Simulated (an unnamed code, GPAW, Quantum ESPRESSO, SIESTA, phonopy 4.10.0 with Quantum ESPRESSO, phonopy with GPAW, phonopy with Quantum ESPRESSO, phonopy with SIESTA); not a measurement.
## KTi (Pm-3m): frozen phonons in the unit cell

Wanted: relaxed cell and Γ modes of KTi (Pm-3m), from more than one program.

Main program and level: Quantum ESPRESSO 7.5; DFT PBEsol, scalar-relativistic, plane waves, PseudoDojo norm-conserving pseudopotentials (first level).

The structure was built from a prototype and need not be the compound's stable phase.

**1. Starting point**

Symmetry: Pm-3m, No. 221, cubic system. Conventional cell: a = 4.397 Å, b = 4.397 Å, c = 4.397 Å, α = 90.00°, β = 90.00°, γ = 90.00°. K has 8 Ti at 3.81 Å nearest. Ti has 8 K at 3.81 Å nearest. Farther neighbours are not listed.

Structure file:

```cif
data_structure
_symmetry_space_group_name_H-M 'P 1'
_symmetry_Int_Tables_number 1
_cell_length_a 4.3973
_cell_length_b 4.3973
_cell_length_c 4.3973
_cell_angle_alpha 90.000
_cell_angle_beta 90.000
_cell_angle_gamma 90.000
_cell_volume 85.02
loop_
_atom_site_label
_atom_site_type_symbol
_atom_site_fract_x
_atom_site_fract_y
_atom_site_fract_z
_atom_site_occupancy
K1 K 0.00000 0.00000 0.00000 1
Ti2 Ti 0.50000 0.50000 0.50000 1
```

**2. A probe with smearing**

A cheap run with smearing and empty bands tells whether the crystal has a gap, which sets the smearing width and the k meshes later on.

This step: DFT PBEsol, scalar-relativistic, plane waves, PAW; PAW set soft_1 (unnamed code).

Input file input.yaml:

```yaml
crystal:
  lattice:
    - [4.39726069, 0.0, 0.0]
    - [0.0, 4.39726069, 0.0]
    - [0.0, 0.0, 4.39726069]
  atoms:
    - { symbol: K, position: [0.0, 0.0, 0.0] }
    - { symbol: Ti, position: [0.5, 0.5, 0.5] }
kpoints:
  mp_grid: { grid: [4, 4, 4] }
hamiltonian:
  xc: pbesol
  pseudopotentials: { kind: paw, paw: { folder: soft_1 }, xc_functional: pbe }
scf:
  occupations: { method: gaussian, width: 0.1 }
output:
  forces: true
  stress: true
  eigenvalues: true
```

Started as:

```sh
> dft run input.yaml --threads 4 --pin off --max-ram 9216MiB --backend cpu --events-out ev --progress --plain --runs-dir out
```

Numbers of over 12 decimals in the logs are rounded to 6 here.

The log of the run:

```text
Engine: dft, aarch64-unknown-linux-gnu
Pseudopotentials: kind: paw
Pseudopotential: K, paw, valence charge 9, recommended cutoff 420 eV (normal), soft_1/K.paw
Pseudopotential: Ti, paw, valence charge 12, recommended cutoff 420 eV (normal), soft_1/Ti.paw
Functional definition: PBEsol
  exchange = pbesol_x
  correlation = pbesol_c
Crystal: 2 atoms, lattice volume = 85.025 Å³
Basis set: ecut = 420 eV, 1647 PW (Γ), exchange–correlation on 60×60×60 points (8 copies of the dense FFT grid, shifted against one another)
Bands: 15, of which v1, the nominal top of the filled ones, is band 11 counted from 1 (10 counted from 0)
Symmetry: 48 space group operations
Space group: Pm-3m (ITA 221), of the structure as read, at distance tolerance 4.4e-5 Å
k-points: 10 of 64
Non-local potential: K, projectors of the file, l = 0: 3, l = 1: 2, l = 2: 2
Non-local potential: Ti, projectors of the file, l = 0: 3, l = 1: 2, l = 2: 3, l = 3: 1
[...]
E_ewald      = -1328.883885
  E_core_change = 0.247270  (= ΣΔE_core)
  E_smearing   = -0.053168  (= −TS)
  E_closure    = -0.000000  (closes the sum)
  Σ components = -3985.961298   (vs F -3985.961298, Δ=0.00e0)
--- Forces (eV/Å), atoms counted from 1 ---
  atom   1  K     -0.00000000     0.00000000    -0.00000000
  atom   2  Ti     0.00000000    -0.00000000    -0.00000000
  max |Σ_I F_I| component: 2.31e-29 eV/Å
--- Stress (GPa, compression-positive) ---
       -3.407483       0.000000      -0.000000
        0.000000      -3.407483       0.000000
        0.000000       0.000000      -3.407483
  P = ⅓ Tr σ = -3.4075 GPa (-34.075 kbar)
--- Band table (eV; the first three rows and the last of 10) ---
  k-point 0: bands = [... 7 lower, -10.2391, 0.5109, 3.4065, 3.4065, 4.2222, 4.2222, 4.2222, 8.0335]
  k-point 1: bands = [... 7 lower, -10.2355, 1.0543, 3.4757, 3.5084, 4.1286, 4.1286, 4.2465, 5.8205]
  k-point 2: bands = [... 7 lower, -10.2319, 2.1115, 3.0623, 3.6182, 4.0411, 4.0411, 4.2712, 4.5297]
  k-point 9: bands = [... 7 lower, -10.3034, 3.6473, 3.6473, 3.6473, 4.4514, 4.4514, 5.0105, 5.0105]
[key lines of the parts left out:]
SCF converged after 8 iterations
Free energy (F): -3985.961298 eV
Fermi energy:    3.731789 eV
```

It took 0.4 s on 4 threads of Arm Neoverse V2, shared host; peak memory 0.36 GiB.

Worked out from the results:

```yaml
pressure: -3.407 GPa
volume_per_atom: 42.51 Å³
gap_on_the_k_mesh: 0 eV
```

No gap opens on this mesh, so smearing is kept; the start stands at -3.4 GPa.

**3. Relaxing the cell, Quantum ESPRESSO PBEsol**

A level has its own equilibrium cell, which is sought here; levels that aren't relaxed below take the first one's cell. Plane waves with PseudoDojo NC potentials: the basis doesn't move with the atoms and converges with the cutoff.

This step: DFT PBEsol, scalar-relativistic, plane waves, PseudoDojo norm-conserving pseudopotentials (Quantum ESPRESSO 7.5).

Input file relax.py:

```python
import os
import numpy as np
from ase.io import read, write
from ase.calculators.espresso import Espresso, EspressoProfile
from ase.constraints import FixSymmetry
from ase.optimize import BFGS
from ase.filters import FrechetCellFilter

def calculator(label):
    return Espresso(profile=EspressoProfile(command='mpirun -n 4 pw.x -nk 4', pseudo_dir=os.path.abspath('pseudo')), directory=label,
                    pseudopotentials={'K': 'K.upf', 'Ti': 'Ti.upf'}, kpts=(10, 10, 10),
                    input_data=dict(ecutwfc=88.0, ecutrho=352.0, occupations='smearing', smearing='fd', degauss=0.00735, conv_thr=1e-10,
                                    mixing_beta=0.7, electron_maxstep=200, tprnfor=True, tstress=True, disk_io='none'))

atoms = read('POSCAR')
atoms.set_constraint(FixSymmetry(atoms, symprec=1e-3))
atoms.calc = calculator('relax')
opt = BFGS(FrechetCellFilter(atoms), trajectory='relax.traj')
if not opt.run(fmax=0.002, steps=80):
    raise RuntimeError('relaxation not converged')
print('cell', atoms.cell.cellpar().round(4), 'volume per atom', round(atoms.get_volume() / len(atoms), 4))
```

Input file POSCAR:

```
K  Ti
 1.0000000000000000
     4.3972606900000004    0.0000000000000000    0.0000000000000000
     0.0000000000000000    4.3972606900000004    0.0000000000000000
     0.0000000000000000    0.0000000000000000    4.3972606900000004
 K   Ti 
   1   1
Direct
  0.0000000000000000  0.0000000000000000  0.0000000000000000
  0.5000000000000000  0.5000000000000000  0.5000000000000000
```

Started as:

```sh
> python relax.py
```

The log of the run:

```text
[clock times left out]
Step          Energy          fmax
BFGS:    0    -2426.054499        0.835895
BFGS:    1    -2426.083918        0.807369
BFGS:    2    -2426.374255        0.079018
BFGS:    3    -2426.375822        0.030683
BFGS:    4    -2426.376106        0.000222
cell [ 3.9243  3.9243  3.9243 90.     90.     90.    ] volume per atom 30.2182
```

The steps of the relaxation:

```csv
step,energy less that of the first step (eV),volume (Å³)
1,0.0000,85.03
2,-0.0294,83.52
3,-0.3198,61.87
4,-0.3213,59.89
5,-0.3216,60.44
```

```csv
"conventional cell, symmetrised",before,after,change
a (Å),4.397,3.924,-10.8 %
b (Å),4.397,3.924,-10.8 %
c (Å),4.397,3.924,-10.8 %
volume (Å³/atom),42.51,30.22,-28.9 %
```

Final coordinates:

```
K Ti
1.0
     3.92433    0.00000    0.00000
     0.00000    3.92433    0.00000
     0.00000    0.00000    3.92433
K Ti
1 1
Direct
  0.00000 0.00000 0.00000
  0.50000 0.50000 0.50000
```

Numbers from this step:

```yaml
volume_per_atom: 30.22 Å³
```

The cutoff is raised for this step, since the stress converges more slowly than the forces and a low one would shrink the cell.

**4. Displaced cells, Quantum ESPRESSO PBEsol (own cell)**

At the zone centre all cells move alike, so single atoms of the unit cell are moved, by 0.02 Å along the few directions that symmetry leaves unlike.

Input file forces.py:

```python
import os
import numpy as np
from ase.io import read, write
from ase.calculators.espresso import Espresso, EspressoProfile
from glob import glob

def calculator(label):
    return Espresso(profile=EspressoProfile(command='mpirun -n 4 pw.x -nk 4', pseudo_dir=os.path.abspath('pseudo')), directory=label,
                    pseudopotentials={'K': 'K.upf', 'Ti': 'Ti.upf'}, kpts=(10, 10, 10),
                    input_data=dict(ecutwfc=76.0, ecutrho=304.0, occupations='smearing', smearing='fd', degauss=0.00735, conv_thr=1e-10,
                                    mixing_beta=0.7, electron_maxstep=200, tprnfor=True, tstress=False, disk_io='none'))

forces = []
for name in sorted(glob('POSCAR-*')):
    atoms = read(name, format='vasp')
    atoms.calc = calculator(name.replace('POSCAR', 'disp'))
    forces.append(atoms.get_forces())
    print(name, 'energy', round(atoms.get_potential_energy(), 6), 'eV  largest force', round(float(abs(forces[-1]).max()), 5), 'eV/A', flush=True)
np.save('forces.npy', np.array(forces))
```

Input file POSCAR:

```
K  Ti
 1.0000000000000000
     3.9243340000000018    0.0000000000000000    0.0000000000000000
     0.0000000000000000    3.9243340000000018    0.0000000000000000
     0.0000000000000000    0.0000000000000000    3.9243340000000018
 K   Ti 
   1   1
Direct
  0.0000000000000000  0.0000000000000000  0.0000000000000000
  0.5000000000000000  0.5000000000000000  0.5000000000000000
```

Input file displace.py:

```python
import phonopy
from phonopy.interface.calculator import read_crystal_structure, write_supercells_with_displacements

cell, info = read_crystal_structure('POSCAR', interface_mode='vasp')
ph = phonopy.Phonopy(cell, supercell_matrix=[1, 1, 1], primitive_matrix='P')
ph.generate_displacements(distance=0.02)
write_supercells_with_displacements('vasp', ph.supercell, ph.supercells_with_displacements)
ph.save('phonopy_disp.yaml')
print(len(ph.supercells_with_displacements), 'displaced supercells of', len(ph.supercell), 'atoms')
```

Started as:

```sh
> python displace.py
> python forces.py
```

The log of the run:

```text
POSCAR-001 energy -2426.374155 eV  largest force 0.04308 eV/A
POSCAR-002 energy -2426.374155 eV  largest force 0.04308 eV/A
```

The largest force component is 0.043 eV/Å.

**5. Force constants by phonopy, Quantum ESPRESSO PBEsol (own cell)**

Forces over shifts give the constants, symmetry fills in the rest, and the drift of the forces is removed so that the acoustic modes vanish at Γ.

Input file phonons.py:

```python
import numpy as np
import phonopy

ph = phonopy.load('phonopy_disp.yaml', produce_fc=False, is_nac=False)
f = np.load('forces.npy')
ph.forces = f - f.mean(axis=1, keepdims=True)
ph.produce_force_constants()
ph.symmetrize_force_constants()
ph.run_qpoints([[0, 0, 0]])
print('THz', np.round(ph.qpoints.frequencies[0], 3))
ph.set_irreps([0, 0, 0], degeneracy_tolerance=0.05)
ph.show_irreps()
```

Started as:

```sh
> python phonons.py
```

The log of the run:

```text
THz [-0.     0.     0.     4.946  4.946  4.946]

-------------------------------
  Irreducible representations
-------------------------------
q-point: [0. 0. 0.]
Point group: m-3m
Point group at q-point: m-3m

Original rotation matrices:

     1         2         3         4         5         6
 --------  --------  --------  --------  --------  --------
  1  0  0  -1  0  0   0 -1  0   0  1  0  -1  0  0   1  0  0
  0  1  0   0 -1  0   1  0  0  -1  0  0   0 -1  0   0  1  0
  0  0  1   0  0 -1   0  0  1   0  0 -1   0  0  1   0  0 -1

     7         8         9        10        11        12
 --------  --------  --------  --------  --------  --------
  0  1  0   0 -1  0   1  0  0  -1  0  0   0 -1  0   0  1  0
 -1  0  0   1  0  0   0 -1  0   0  1  0  -1  0  0   1  0  0
  0  0  1   0  0 -1   0  0 -1   0  0  1   0  0 -1   0  0  1

    13        14        15        16        17        18
 --------  --------  --------  --------  --------  --------
 -1  0  0   1  0  0   0  1  0   0 -1  0   0  0  1   0  0 -1
  0  1  0   0 -1  0   1  0  0  -1  0  0   1  0  0  -1  0  0
  0  0 -1   0  0  1   0  0 -1   0  0  1   0  1  0   0 -1  0

    19        20        21        22        23        24
 --------  --------  --------  --------  --------  --------
  0  0  1   0  0 -1   0  0  1   0  0 -1   0  0  1   0  0 -1
  0 -1  0   0  1  0  -1  0  0   1  0  0   0  1  0   0 -1  0
  1  0  0  -1  0  0   0 -1  0   0  1  0  -1  0  0   1  0  0

    25        26        27        28        29        30
 --------  --------  --------  --------  --------  --------
  0  0 -1   0  0  1   0  0 -1   0  0  1   0  0 -1   0  0  1
  1  0  0  -1  0  0   0 -1  0   0  1  0  -1  0  0   1  0  0
  0 -1  0   0  1  0  -1  0  0   1  0  0   0  1  0   0 -1  0

    31        32        33        34        35        36
 --------  --------  --------  --------  --------  --------
  0  0 -1   0  0  1   0  1  0   0 -1  0   1  0  0  -1  0  0
[...]
37        38        39        40        41        42
 --------  --------  --------  --------  --------  --------
[...]
43        44        45        46        47        48
 --------  --------  --------  --------  --------  --------
[...]
Transformation matrix:

 1.000  0.000  0.000
 0.000  1.000  0.000
 0.000  0.000  1.000

Rotation matrices after transformation matrix:

     E         i        C4        S4       C4^2       sgh
 --------  --------  --------  --------  --------  --------
[...]
C4        S4       C4^2       sgh       C2        sgd
 --------  --------  --------  --------  --------  --------
[...]
C4^2       sgh       C2        sgd       C3        S6
 --------  --------  --------  --------  --------  --------
[...]
C2        sgd       C3        S6        C4        S4
 --------  --------  --------  --------  --------  --------
[...]
C3        S6        C2        sgd       C3        S6
 --------  --------  --------  --------  --------  --------
[...]
C4        S4        C3        S6        C4        S4
 --------  --------  --------  --------  --------  --------
[...]
0  1  0   0 -1  0   0  0  1   0  0 -1   0  0  1   0  0 -1
  1  0  0  -1  0  0   1  0  0  -1  0  0   0 -1  0   0  1  0

    C3        S6        C2        sgd       C3        S6
 --------  --------  --------  --------  --------  --------
  0 -1  0   0  1  0  -1  0  0   1  0  0   0 -1  0   0  1  0
  0  0  1   0  0 -1   0  0  1   0  0 -1   0  0 -1   0  0  1
 -1  0  0   1  0  0   0  1  0   0 -1  0   1  0  0  -1  0  0

    C2        sgd       C3        S6        C4        S4
 --------  --------  --------  --------  --------  --------
 -1  0  0   1  0  0   0  1  0   0 -1  0   1  0  0  -1  0  0
  0  0 -1   0  0  1   0  0 -1   0  0  1   0  0 -1   0  0  1
  0 -1  0   0  1  0  -1  0  0   1  0  0   0  1  0   0 -1  0

Character table:

  1 (  -0.000): T1u
    ( 3,   0.0) ( 3, 180.0) ( 1,   0.0) ( 1, 180.0) ( 1, 180.0) ( 1,   0.0)
    ( 1,   0.0) ( 1, 180.0) ( 1, 180.0) ( 1,   0.0) ( 1, 180.0) ( 1,   0.0)
    ( 1, 180.0) ( 1,   0.0) ( 1, 180.0) ( 1,   0.0) ( 0,   0.0) ( 0,   0.0)
    ( 1, 180.0) ( 1,   0.0) ( 0,   0.0) ( 0,   0.0) ( 1,   0.0) ( 1, 180.0)
    ( 0,   0.0) ( 0,   0.0) ( 1, 180.0) ( 1,   0.0) ( 0,   0.0) ( 0,   0.0)
    ( 1,   0.0) ( 1, 180.0) ( 0,   0.0) ( 0,   0.0) ( 1,   0.0) ( 1, 180.0)
    ( 0,   0.0) ( 0,   0.0) ( 1, 180.0) ( 1,   0.0) ( 0,   0.0) ( 0,   0.0)
    ( 1, 180.0) ( 1,   0.0) ( 0,   0.0) ( 0,   0.0) ( 1,   0.0) ( 1, 180.0)

  4 (   4.946): T1u
    ( 3,   0.0) ( 3, 180.0) ( 1,   0.0) ( 1, 180.0) ( 1, 180.0) ( 1,   0.0)
    ( 1,   0.0) ( 1, 180.0) ( 1, 180.0) ( 1,   0.0) ( 1, 180.0) ( 1,   0.0)
    ( 1, 180.0) ( 1,   0.0) ( 1, 180.0) ( 1,   0.0) ( 0,   0.0) ( 0,   0.0)
    ( 1, 180.0) ( 1,   0.0) ( 0,   0.0) ( 0,   0.0) ( 1,   0.0) ( 1, 180.0)
    ( 0,   0.0) ( 0,   0.0) ( 1, 180.0) ( 1,   0.0) ( 0,   0.0) ( 0,   0.0)
    ( 1,   0.0) ( 1, 180.0) ( 0,   0.0) ( 0,   0.0) ( 1,   0.0) ( 1, 180.0)
    ( 0,   0.0) ( 0,   0.0) ( 1, 180.0) ( 1,   0.0) ( 0,   0.0) ( 0,   0.0)
    ( 1, 180.0) ( 1,   0.0) ( 0,   0.0) ( 0,   0.0) ( 1,   0.0) ( 1, 180.0)
```

Worked out from the results:

* highest optical zone-centre mode (no LO-TO term): 165.0 cm⁻¹
* lowest optical zone-centre mode: 165.0 cm⁻¹

No LO-TO term; unit eigenvectors of the mass-weighted matrix. The modes at Γ (shares of kinetic energy by element, %):

```csv
mode,frequency (cm⁻¹),symmetry,K %,Ti %
1,0.0,T1u,45,55
2,0.0,T1u,45,55
3,0.0,T1u,45,55
4,165.0,T1u,55,45
5,165.0,T1u,55,45
6,165.0,T1u,55,45
```

Displacements in mode 4 (165.0 cm⁻¹), the largest set to 1:
```
K1   0.00  0.00  1.00
Ti2  0.00  0.00 -0.82
```

The lowest optical mode at Γ lies at 165 cm⁻¹.

**6. Displaced cells, GPAW LDA**

Plane waves don't move with the atoms and converge with the cutoff; the PAW setups add fixed atomic parts.

This step: DFT LDA, scalar-relativistic, plane waves, GPAW PAW setups (GPAW 26.7.0).

Input file forces.py:

```python
import os
import numpy as np
from ase.io import read, write
from gpaw import GPAW, PW, FermiDirac
from glob import glob
from ase.parallel import parprint, world

def calculator(label):
    return GPAW(mode=PW(600), xc='LDA', kpts={'size': (12, 12, 12), 'gamma': True}, occupations=FermiDirac(0.1),
                convergence={'forces': 1e-4, 'density': 1e-7}, maxiter=200, txt=label + '.txt')

forces = []
for name in sorted(glob('POSCAR-*')):
    atoms = read(name, format='vasp')
    atoms.calc = calculator(name.replace('POSCAR', 'disp'))
    forces.append(atoms.get_forces())
    parprint(name, 'energy', round(atoms.get_potential_energy(), 6), 'eV  largest force', round(float(abs(forces[-1]).max()), 5), 'eV/A', flush=True)
if world.rank == 0:
    np.save('forces.npy', np.array(forces))
```

POSCAR is that of step 4.

displace.py is that of step 4.

Started as:

```sh
> python displace.py
> mpirun -n 4 gpaw python forces.py
```

The log of the run:

```text
POSCAR-001 energy -5.26481 eV  largest force 0.04046 eV/A
POSCAR-002 energy -5.26481 eV  largest force 0.04046 eV/A
```

Numbers from this step:

| Quantity | Value |
| --- | --- |
| net force left over, by displaced cell | 0, 0 eV/Å |

The largest force component is 0.040 eV/Å.

(Part 1 of 2 ends here.)

[Host names and launcher messages were left out of these logs when they were recorded.]

[Logs are printed without paths, hosts, clocks, repeated set-up lines and the standing remarks that a program may print on its own settings, such as how far it seeks lower states.]

[Hosts, paths, dates, database ids (printed as entryN), source tags and the programs' standing remarks are cut or masked in the printed files.]
